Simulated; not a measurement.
# Glassy 56SnO2-44SiO2 (mol %) (855 atoms): geometry optimisation, part 2 of 2

How does glassy 56SnO2-44SiO2 (mol %) (855 atoms) relax, and what do bonds, charges and levels look like afterwards?

Kohn-Sham DFT, PBE, PAW (set soft_1), plane waves.

The cell: 160 Sn, 125 Si and 570 O. The quench rate of 500 K/ps is orders of magnitude faster than experiment. The network of bonds at the start is that of the classical potential that made the cell. Only the Γ point is sampled, in a cell whose shortest periodic width is 23 Å.

So far. Step 3 (Relaxation): The relaxation changed the energy by -46.6 meV/atom, and atoms moved by 0.25 Å r.m.s., 0.94 Å at most.

## 4. Distances and neighbours after relaxation

Bonds before and after, by the cutoffs listed below:

| pair | bonds before | bonds after | mean before (Å) | mean after (Å) | spread before (Å) | spread after (Å) |
| --- | --- | --- | --- | --- | --- | --- |
| O-Sn | 860 | 880 | 2.059 | 2.094 | 0.132 | 0.130 |
| O-Si | 500 | 502 | 1.616 | 1.644 | 0.047 | 0.040 |

Density 4.50 g/cm³, 13.64 Å³ an atom.

Pair distribution functions g(r), in bins of 0.2 Å:

| r (Å) | total | O-O | O-Sn | O-Si | Sn-Sn | Sn-Si | Si-Si |
| --- | --- | --- | --- | --- | --- | --- | --- |
| 1.50 | 0.18 | 0.00 | 0.00 | 0.92 | 0.00 | 0.00 | 0.00 |
| 1.70 | 2.18 | 0.00 | 0.00 | 11.15 | 0.00 | 0.00 | 0.00 |
| 1.90 | 0.75 | 0.00 | 2.98 | 0.06 | 0.00 | 0.00 | 0.00 |
| 2.10 | 1.48 | 0.00 | 5.96 | 0.00 | 0.00 | 0.00 | 0.00 |
| 2.30 | 0.29 | 0.03 | 1.13 | 0.00 | 0.00 | 0.00 | 0.00 |
| 2.50 | 0.41 | 0.81 | 0.21 | 0.00 | 0.00 | 0.00 | 0.00 |
| 2.70 | 1.50 | 3.31 | 0.07 | 0.04 | 0.00 | 0.00 | 0.00 |
| 2.90 | 1.00 | 1.99 | 0.14 | 0.18 | 0.00 | 0.32 | 1.45 |
| 3.10 | 0.92 | 1.43 | 0.21 | 0.32 | 0.81 | 0.89 | 4.55 |
| 3.30 | 1.01 | 1.07 | 0.38 | 0.75 | 2.96 | 3.15 | 0.91 |
| 3.50 | 0.95 | 0.75 | 0.64 | 1.21 | 1.75 | 3.00 | 0.10 |
| 3.70 | 0.94 | 0.59 | 1.04 | 1.38 | 2.83 | 0.67 | 0.34 |
| 3.90 | 0.96 | 0.68 | 1.14 | 1.50 | 1.82 | 0.18 | 0.66 |
| 4.10 | 1.08 | 0.77 | 1.22 | 1.85 | 0.74 | 0.43 | 1.14 |
| 4.30 | 1.06 | 0.75 | 1.38 | 1.54 | 0.55 | 0.80 | 1.02 |
| 4.50 | 1.08 | 0.77 | 1.77 | 1.08 | 0.44 | 0.77 | 1.42 |
| 4.70 | 1.04 | 0.94 | 1.42 | 0.79 | 0.81 | 0.88 | 1.80 |
| 4.90 | 1.05 | 1.17 | 1.16 | 0.67 | 0.73 | 1.07 | 1.44 |
| 5.10 | 1.00 | 1.29 | 0.71 | 0.67 | 0.77 | 1.17 | 1.00 |
| 5.30 | 1.04 | 1.31 | 0.68 | 0.86 | 0.89 | 1.02 | 1.09 |
| 5.50 | 0.98 | 1.14 | 0.73 | 0.91 | 1.00 | 1.12 | 0.96 |
| 5.70 | 0.98 | 1.06 | 0.87 | 0.90 | 1.12 | 1.15 | 0.94 |
| 5.90 | 0.97 | 1.00 | 0.81 | 1.00 | 1.36 | 1.21 | 0.85 |
| 6.10 | 0.95 | 0.90 | 0.91 | 1.11 | 0.96 | 1.16 | 0.59 |
| 6.30 | 0.97 | 0.88 | 1.01 | 1.15 | 1.20 | 0.93 | 0.67 |
| 6.50 | 0.98 | 0.87 | 1.15 | 1.11 | 1.09 | 0.75 | 0.72 |
| 6.70 | 0.98 | 0.92 | 1.10 | 1.04 | 0.76 | 0.88 | 0.97 |
| 6.90 | 0.98 | 0.91 | 1.14 | 1.02 | 0.88 | 0.80 | 0.98 |

Bonds by pair of elements; cutoffs follow the first minimum of g(r), held within bounds set by covalent radii, and pairs that aren't listed don't count as bonded:

| pair A-B | cutoff (Å) | bonds | mean length (Å) | spread (Å) | shortest (Å) | B about A | A about B |
| --- | --- | --- | --- | --- | --- | --- | --- |
| O-Sn | 2.73 | 880 | 2.09 | 0.13 | 1.91 | 1.54 | 5.5 |
| O-Si | 2.16 | 502 | 1.64 | 0.04 | 1.57 | 0.881 | 4.02 |

How many atoms have how many bonded neighbours:

| element | mean | 2 | 3 | 4 | 5 | 6 | 7 |
| --- | --- | --- | --- | --- | --- | --- | --- |
| O | 2.42 | 331 | 236 | 3 | 0 | 0 | 0 |
| Si | 4.02 | 0 | 0 | 123 | 2 | 0 | 0 |
| Sn | 5.5 | 0 | 0 | 9 | 65 | 83 | 3 |

Bond angles, per cent of each kind in bins of 5°:

| angle (°) | O-Sn-O | O-Si-O | Sn-O-Sn | Si-O-Sn | Si-O-Si |
| --- | --- | --- | --- | --- | --- |
| 60–65 | 0.4 | 0.0 | 0.0 | 0.0 | 0.0 |
| 65–70 | 1.9 | 0.0 | 0.0 | 0.0 | 0.0 |
| 70–75 | 6.3 | 0.0 | 0.0 | 0.0 | 0.0 |
| 75–80 | 9.5 | 0.0 | 0.0 | 0.0 | 0.0 |
| 80–85 | 7.8 | 0.4 | 0.4 | 0.2 | 0.0 |
| 85–90 | 11.2 | 0.9 | 0.9 | 0.2 | 0.0 |
| 90–95 | 11.0 | 1.5 | 4.9 | 1.2 | 0.0 |
| 95–100 | 9.2 | 3.4 | 14.7 | 4.1 | 0.0 |
| 100–105 | 7.8 | 13.6 | 17.1 | 3.9 | 0.0 |
| 105–110 | 5.5 | 34.2 | 10.5 | 2.9 | 0.0 |
| 110–115 | 4.0 | 31.9 | 4.1 | 5.6 | 1.8 |
| 115–120 | 2.6 | 10.4 | 5.1 | 7.0 | 0.9 |
| 120–125 | 1.7 | 2.8 | 8.1 | 13.3 | 6.3 |
| 125–130 | 1.4 | 0.4 | 8.3 | 13.0 | 9.0 |
| 130–135 | 1.5 | 0.1 | 7.3 | 14.0 | 11.7 |
| 135–140 | 1.8 | 0.0 | 7.3 | 10.6 | 17.1 |
| 140–145 | 1.7 | 0.1 | 4.1 | 9.2 | 12.6 |
| 145–150 | 2.1 | 0.0 | 3.2 | 6.0 | 11.7 |
| 150–155 | 1.9 | 0.1 | 2.1 | 3.6 | 7.2 |
| 155–160 | 2.9 | 0.0 | 1.1 | 2.2 | 7.2 |
| 160–165 | 2.8 | 0.0 | 0.6 | 1.5 | 6.3 |
| 165–170 | 2.3 | 0.0 | 0.2 | 0.7 | 5.4 |
| 170–175 | 2.0 | 0.1 | 0.0 | 0.7 | 2.7 |
| 175–180 | 0.6 | 0.0 | 0.0 | 0.0 | 0.0 |

Bond angles (no mean is given where the spread exceeds 20°):

| angle | count | mean (°) | spread (°) |
| --- | --- | --- | --- |
| O-Sn-O | 2012 | - | - |
| O-Si-O | 758 | 109 | 6.9 |
| Sn-O-Sn | 532 | 116 | 17.9 |
| Si-O-Sn | 414 | 129 | 16.1 |
| Si-O-Si | 111 | 143 | 14 |

Oxygen atoms by the number of network formers (Si, P, Ge, B, Al, As, Ga) bound to them:

| network formers bound to O | O atoms | per cent |
| --- | --- | --- |
| 0 | 179 | 31.4 |
| 1 | 280 | 49.1 |
| 2 | 111 | 19.5 |

Network units: each former by its oxygen neighbours and how many of them bridge to another former:

| former | O neighbours | bridging O | atoms |
| --- | --- | --- | --- |
| Si | 4 | 0 | 14 |
| Si | 4 | 1 | 41 |
| Si | 4 | 2 | 35 |
| Si | 4 | 3 | 25 |
| Si | 4 | 4 | 8 |
| Si | 5 | 1 | 1 |
| Si | 5 | 3 | 1 |

Bond length by coordination (bonds to H left out):

| element | coordination | atoms | mean bond length (Å) |
| --- | --- | --- | --- |
| O | 2 | 331 | 1.78 |
| O | 3 | 236 | 2.06 |
| O | 4 | 3 | 2.20 |
| Si | 4 | 123 | 1.64 |
| Si | 5 | 2 | 1.75 |
| Sn | 4 | 9 | 1.98 |
| Sn | 5 | 65 | 2.06 |
| Sn | 6 | 83 | 2.12 |
| Sn | 7 | 3 | 2.18 |

For some of the pairs, g(r) has its first main peak near 2.7 Å (O-O), 2.0 Å (O-Sn), 1.6 Å (O-Si), 3.4 Å (Sn-Si) and 3.1 Å (Si-Si). Counting bonds as in the table, 58 % of O atoms have 2, 98 % of Si atoms have 4 and 52 % of Sn atoms have 6 bonded neighbours. Counting bonds to Si alone, not to Sn, 20 % of the oxygens join two of these atoms and 49 % one; 31 % join none. The commonest Si unit has 4 oxygens, 1 of them shared with other formers (41 of 125 atoms).

## 5. Single point at the relaxed geometry

The electronic structure is read at the final geometry, in a run of its own.

Contents of input.yaml:

```yaml
crystal:
  lattice:
    - [22.67873, 0.0, 0.0]
    - [0.0, 22.67873, 0.0]
    - [0.0, 0.0, 22.67873]
  atoms:
    - { symbol: Sn, position: [0.12502, 0.13139, 0.91722] }
    - { symbol: Sn, position: [0.51338, 0.74744, 0.57141] }
    - { symbol: Sn, position: [0.32744, 0.10651, 0.97699] }
    - { symbol: Sn, position: [0.74309, 0.41364, 0.97708] }
    - { symbol: Sn, position: [0.97491, 0.06043, 0.39038] }
    - { symbol: Sn, position: [0.12056, 0.08288, 0.38461] }
    - { symbol: Sn, position: [0.43066, 0.01581, 0.46843] }
    - { symbol: Sn, position: [0.51578, 0.52717, 0.87044] }
    - { symbol: Sn, position: [0.50385, 0.67758, 0.87435] }
    - { symbol: Sn, position: [0.48151, 0.7993, 0.97326] }
    - { symbol: Sn, position: [0.82756, 0.86702, 0.87684] }
    - { symbol: Sn, position: [0.50628, 0.90904, 0.54499] }
    - { symbol: Sn, position: [0.12355, 0.37087, 0.34875] }
    - { symbol: Sn, position: [0.88024, 0.89432, 0.73932] }
    - { symbol: Sn, position: [0.05612, 0.83675, 0.26216] }
    - { symbol: Sn, position: [0.24357, 0.43865, 0.63888] }
    - { symbol: Sn, position: [0.39146, 0.84454, 0.61645] }
    - { symbol: Sn, position: [0.40674, 0.33642, 0.37335] }
    - { symbol: Sn, position: [0.80199, 0.19033, 0.26636] }
    - { symbol: Sn, position: [0.84645, 0.20405, 0.88795] }
    - { symbol: Sn, position: [0.26951, 0.37908, 0.38585] }
    - { symbol: Sn, position: [0.93626, 0.13934, 0.768] }
    - { symbol: Sn, position: [0.17474, 0.52216, 0.35652] }
    - { symbol: Sn, position: [0.65209, 0.75984, 0.65416] }
    - { symbol: Sn, position: [0.01784, 0.51244, 0.72397] }
    - { symbol: Sn, position: [0.41863, 0.0709, 0.3368] }
    - { symbol: Sn, position: [0.65205, 0.61364, 0.40011] }
    - { symbol: Sn, position: [0.93988, 0.69778, 0.55487] }
    - { symbol: Sn, position: [0.65355, 0.19505, 0.08395] }
    - { symbol: Sn, position: [0.9019, 0.09589, 0.26626] }
    - { symbol: Sn, position: [0.75077, 0.40869, 0.51901] }
    - { symbol: Sn, position: [0.32822, 0.54797, 0.28416] }
    [... 817 atom lines left out ...]
    - { symbol: O, position: [0.65114, 0.94767, 0.68033] }
    - { symbol: O, position: [0.63498, 0.89812, 0.93925] }
    - { symbol: O, position: [0.57857, 0.04736, 0.41794] }
    - { symbol: O, position: [0.84717, 0.08452, 0.54562] }
    - { symbol: O, position: [0.94438, 0.75237, 0.99341] }
    - { symbol: O, position: [0.88983, 0.28223, 0.76006] }
kpoints:
  mp_grid: { grid: [1, 1, 1] }
hamiltonian:
  xc: pbe
  pseudopotentials: { kind: paw, paw: { folder: soft_1 } }
scf:
  occupations: { method: fixed }
output:
  forces: true
  stress: true
  populations: intrinsic
  dos:
    method: { smearing: { sigma: 0.1 } }
    de: 0.1
    projected: { site_lists: { O: [O], Si: [Si], Sn: [Sn] } }
  eigenvalues: true
  write_density: true
  write_potential: true
  volumetric_format: npy
  elf: true
```

On the command line:

```console
$ dft run input.yaml --threads 32 --pin off --max-ram 92160MiB --backend cuda --events-out ev --progress --plain --runs-dir out --max-vram 78GiB
```

Numbers of over 12 decimals in the logs are rounded to 6 here.

Log:

```text
projector tables: rebuilt, as memory chose (as under --projector-tables rebuilt)
[...]
GPU FFT provider: cuFFT
GPU libraries: cuBLAS 13.8.1, cuFFT 12.4.0, cuSOLVER 12.3.2
[...]
Crystal: 855 atoms, lattice volume = 11664.233 Å³
Basis set: ecut = 420 eV, 228007 PW (Γ), exchange–correlation on 320×320×320 points (8 copies of the dense FFT grid, shifted against one another)
Bands: 3935, of which v1, the nominal top of the filled ones, is band 3080 counted from 1 (3079 counted from 0)
Symmetry: 1 space group operations
[...]
k-points: 1
[...]
GPU buffer pool allocated for 4096000 grid points (all kernels)
[...]
GPU projectors: on the FFT box's points about the atoms, with room for 6226250 of them (16 bands a pass); a geometry past the room, sums that fail their trial, or a want of GPU memory keeps the tables, and a block in half precision can take them where they are the faster
[...]
SCF iter   1: F=—  HF=-1367272.290343 eV  |F-HF|=—  |Δ(HF+E_count)|=         —  Δρ=9.16e-2  dr2=9.07e2  ethr=3.10e-3  ⟨swp⟩=4.0  Hψ=14549  notcnv=0  defer=851
[...]
SCF iter  15: F=-1367035.454611 eV  HF=-1367035.454611 eV  |F-HF|=1.37e-8  |Δ(HF+E_count)|=   1.58e-7  Δρ=7.34e-7  dr2=5.82e-8  ethr=1.62e-12  ⟨swp⟩=21.0  Hψ=37598  notcnv=0
SCF 1 converged in 15 iterations: F = -1367035.454611 eV  dr2 = 5.82e-8
[...]
WARN: The input density's exchange-correlation potential varies sharply where the density is thin. Do not read a vacuum level from v_tot or v_xc, or from such a field of the output density. On a cell that repeats whose density bears no net charge and no dipole along the vacuum's axis use v_es (v_loc + v_h of the components); [...]
SCF converged after 15 iterations
Free energy (F): -1367035.454611 eV
[...]
Internal energy: -1367035.454611 eV  (E = F + TS)
E sigma→0 (E₀):  -1367035.454611 eV
Fermi energy:    5.700793 eV
[...]
--- Forces (eV/Å), atoms counted from 1 ---
[... 855 lines of forces left out ...]
  max |Σ_I F_I| component: 1.56e-4 eV/Å
--- Stress (GPa, compression-positive) ---
        1.199809      -0.186139       0.046828
       -0.186139      -0.488480       0.498568
        0.046828       0.498567       0.392403
  P = ⅓ Tr σ = 0.3679 GPa (3.679 kbar)
--- Band table (eV) ---
[... left out ...]
--- intrinsic populations: 855 sites ---
  site symbol       q [e]
[... 855 lines, one an atom, left out ...]
  spilling = -0.000000 (of n_electrons = 6160.000000)
```

The job ended after 43 s (1 × NVIDIA GB200 with 32 threads of Arm Neoverse V2, shared host; peak memory 9.3 GiB; 1.8 min of CPU time).

That memory is the host's; the program planned up to 63.8 GiB on the GPU.

The program notes that the exchange-correlation potential is rough where the density is thin.

Read from the output:

| Property | Result |
| --- | --- |
| free energy | -1367035.4546 eV |
| free energy per atom | -1598.8719 eV/atom |
| SCF cycles | 15 |
| pressure | 0.3679 GPa |
| r.m.s. force component | 0.01331 eV/Å |
| longest force | 0.1358 eV/Å |
| Fermi energy | 5.701 eV |
| gap (highest filled to lowest empty level) | 0.8461 eV |

Intrinsic-atomic-orbital charges by element and coordination:

| element | coordination | atoms | mean charge (e) | spread | least | most |
| --- | --- | --- | --- | --- | --- | --- |
| O | all | 570 | -0.852 | 0.0197 | -0.914 | -0.787 |
| O | 2 | 331 | -0.860 | 0.0178 | -0.914 | -0.813 |
| O | 3 | 236 | -0.840 | 0.0162 | -0.876 | -0.787 |
| O | 4 | 3 | -0.838 | 0.0213 | -0.854 | -0.808 |
| Si | all | 125 | 1.64 | 0.0291 | 1.55 | 1.71 |
| Si | 4 | 123 | 1.64 | 0.0281 | 1.56 | 1.71 |
| Si | 5 | 2 | 1.58 | 0.0213 | 1.55 | 1.60 |
| Sn | all | 160 | 1.75 | 0.0321 | 1.69 | 1.83 |
| Sn | 4 | 9 | 1.77 | 0.0243 | 1.75 | 1.82 |
| Sn | 5 | 65 | 1.76 | 0.0295 | 1.70 | 1.83 |
| Sn | 6 | 83 | 1.75 | 0.0316 | 1.69 | 1.81 |
| Sn | 7 | 3 | 1.71 | 0.0096 | 1.70 | 1.72 |

States in the cell by windows of 1 eV, zero at the Fermi level; some projections on atomic orbitals stand beside the total:

| from (eV) | to (eV) | total | O p | Sn p | Sn s |
| --- | --- | --- | --- | --- | --- |
| -10 | -9 | 37.7 | 23.4 | 0.3 | 1.8 |
| -9 | -8 | 133.2 | 80.9 | 2.3 | 23.8 |
| -8 | -7 | 202.6 | 125.2 | 4.9 | 42.5 |
| -7 | -6 | 190.3 | 129.6 | 8.4 | 21.7 |
| -6 | -5 | 297.7 | 220.8 | 31.2 | 7.0 |
| -5 | -4 | 393.8 | 305.6 | 40.8 | 5.0 |
| -4 | -3 | 473.2 | 398.2 | 29.0 | 3.5 |
| -3 | -2 | 612.3 | 558.6 | 15.3 | 2.5 |
| -2 | -1 | 764.1 | 727.2 | 8.3 | 1.9 |
| -1 | 0 | 314.1 | 303.5 | 2.5 | 0.6 |
| 0 | 1 | 2.7 | 1.3 | 0.1 | 0.9 |
| 1 | 2 | 25.9 | 8.2 | 1.8 | 11.0 |
| 2 | 3 | 64.9 | 21.3 | 5.3 | 27.5 |
| 3 | 4 | 133.0 | 44.6 | 10.7 | 58.6 |
| 4 | 5 | 94.4 | 31.3 | 9.3 | 41.4 |

With fixed occupations the program's Fermi level is the highest filled level.

Between -23 and -10 eV lie 2740 more states.

Not all projections were asked for or kept, so they needn't add up to the total.

The levels nearest the highest filled one (over half full), pooled over k-points and spins:

| level less the highest filled one (eV) | occupation |
| --- | --- |
| -0.295 | 2 |
| -0.282 | 2 |
| -0.265 | 2 |
| -0.256 | 2 |
| -0.235 | 2 |
| 0 | 2 |
| 0.846 | 0 |
| 1.24 | 0 |
| 1.24 | 0 |
| 1.42 | 0 |
| 1.47 | 0 |
| 1.57 | 0 |

Mean intrinsic-atomic-orbital charges: O -0.85, Si +1.64, Sn +1.75 e. The largest share in the top eV of filled states is O p (98 % of the projected weight), and in the lowest eV of empty states Sn s (44 % of the projected weight).

The surroundings of Si231, whose charge lies farthest from its element's mean, nearest first, numbered as they follow in the input and with coordinates relative to it.

| atom | x | y | z | distance (Å) | bonds | intrinsic-atomic-orbital charge (e) | Fx | Fy | Fz (eV/Å) |
| --- | --- | --- | --- | --- | --- | --- | --- | --- | --- |
| Si231 | 0.00 | 0.00 | 0.00 | 0.00 | 5 | 1.55 | 0.025 | -0.002 | 0.008 |
| O797 | 1.16 | 0.58 | 1.06 | 1.67 | 3 | -0.84 | 0.007 | 0.000 | -0.019 |
| O509 | -1.59 | -0.14 | 0.52 | 1.68 | 3 | -0.84 | -0.014 | -0.013 | -0.002 |
| O750 | -0.34 | 1.49 | -0.88 | 1.76 | 3 | -0.84 | -0.001 | -0.004 | 0.005 |
| O461 | 0.81 | -0.63 | -1.44 | 1.77 | 3 | -0.79 | -0.003 | 0.013 | 0.025 |
| O339 | 0.22 | -1.69 | 0.83 | 1.90 | 3 | -0.83 | -0.004 | 0.008 | 0.002 |
| Sn6 | 1.88 | -1.29 | 2.01 | 3.04 | 7 | 1.72 | 0.038 | -0.021 | -0.009 |
| Si192 | 2.21 | -1.64 | -1.48 | 3.13 | 4 | 1.66 | -0.024 | -0.019 | -0.132 |
| Sn5 | -1.42 | -1.80 | 2.14 | 3.14 | 6 | 1.72 | -0.032 | -0.007 | -0.033 |
| O591 | -1.80 | -1.53 | -2.17 | 3.21 | 3 | -0.85 | -0.013 | -0.006 | 0.009 |
| O635 | 2.87 | -1.62 | 0.01 | 3.29 | 3 | -0.85 | 0.034 | 0.009 | 0.100 |
| Sn30 | -3.08 | -1.00 | -0.68 | 3.30 | 6 | 1.71 | -0.016 | -0.005 | 0.001 |
| Sn155 | 1.05 | 3.02 | -1.11 | 3.38 | 5 | 1.75 | 0.009 | 0.001 | -0.010 |
| Sn70 | -0.30 | -0.32 | -3.36 | 3.38 | 5 | 1.70 | -0.007 | 0.006 | -0.005 |

The column of bonds counts only the pairs O-Sn within 2.73 Å, O-Si within 2.16 Å; other neighbours, such as metal atoms beside each other in a compound, aren't counted, and periodic images can show an atom twice.

## 6. What came out

| Item | Value |
| --- | --- |
| energy change in the relaxation | -46.61 meV/atom |
| r.m.s. displacement | 0.2463 Å |
| largest displacement | 0.9367 Å |
| free energy per atom | -1598.8719 eV/atom |
| pressure | 0.3679 GPa |
| r.m.s. force component | 0.01331 eV/Å |
| gap (highest filled to lowest empty level) | 0.8461 eV |
| wall time of the 3 DFT runs | 9.8 min |

What this shows: Relaxation lowers the energy by 46.6 meV/atom and moves atoms by 0.25 Å r.m.s.; the r.m.s. force component goes from 0.72 to 0.013 eV/Å. By the final cutoffs 11 of 1360 bonded pairs parted and 33 joined. The relaxation stopped at its limit, so this isn't yet a minimum. From the first step to the last the energy fell by 39.849 eV, and the largest move was 0.94 Å (O625). The relaxation was not finished: the largest force component stood at 0.13 eV/Å. The O-Sn bonds change most in mean length: from 2.059 Å (spread 0.132) to 2.094 Å (spread 0.130), and their number from 860 to 880. Counting bonds as in the table, 58 % of O atoms have 2, 98 % of Si atoms have 4 and 52 % of Sn atoms have 6 bonded neighbours. Counting bonds to Si alone, not to Sn, 20 % of the oxygens join two of these atoms and 49 % one; 31 % join none. Between filled and empty levels lie 0.846 eV (at Γ alone); a semilocal functional tends to put such gaps too low. In a disordered cell it changes from sample to sample, and tail or defect levels can set it.

**Limits.** The starting topology of bonds comes from the classical model; in DFT 11 of its 1360 bonded pairs passed out of the cutoffs and 33 came within them.

[Logs are printed without paths, hosts, clocks, repeated set-up lines and the standing remarks that a program may print on its own settings, such as how far it seeks lower states.]

[Hosts, paths, dates, database ids (printed as entryN), source tags and the programs' standing remarks are cut or masked in the printed files.]
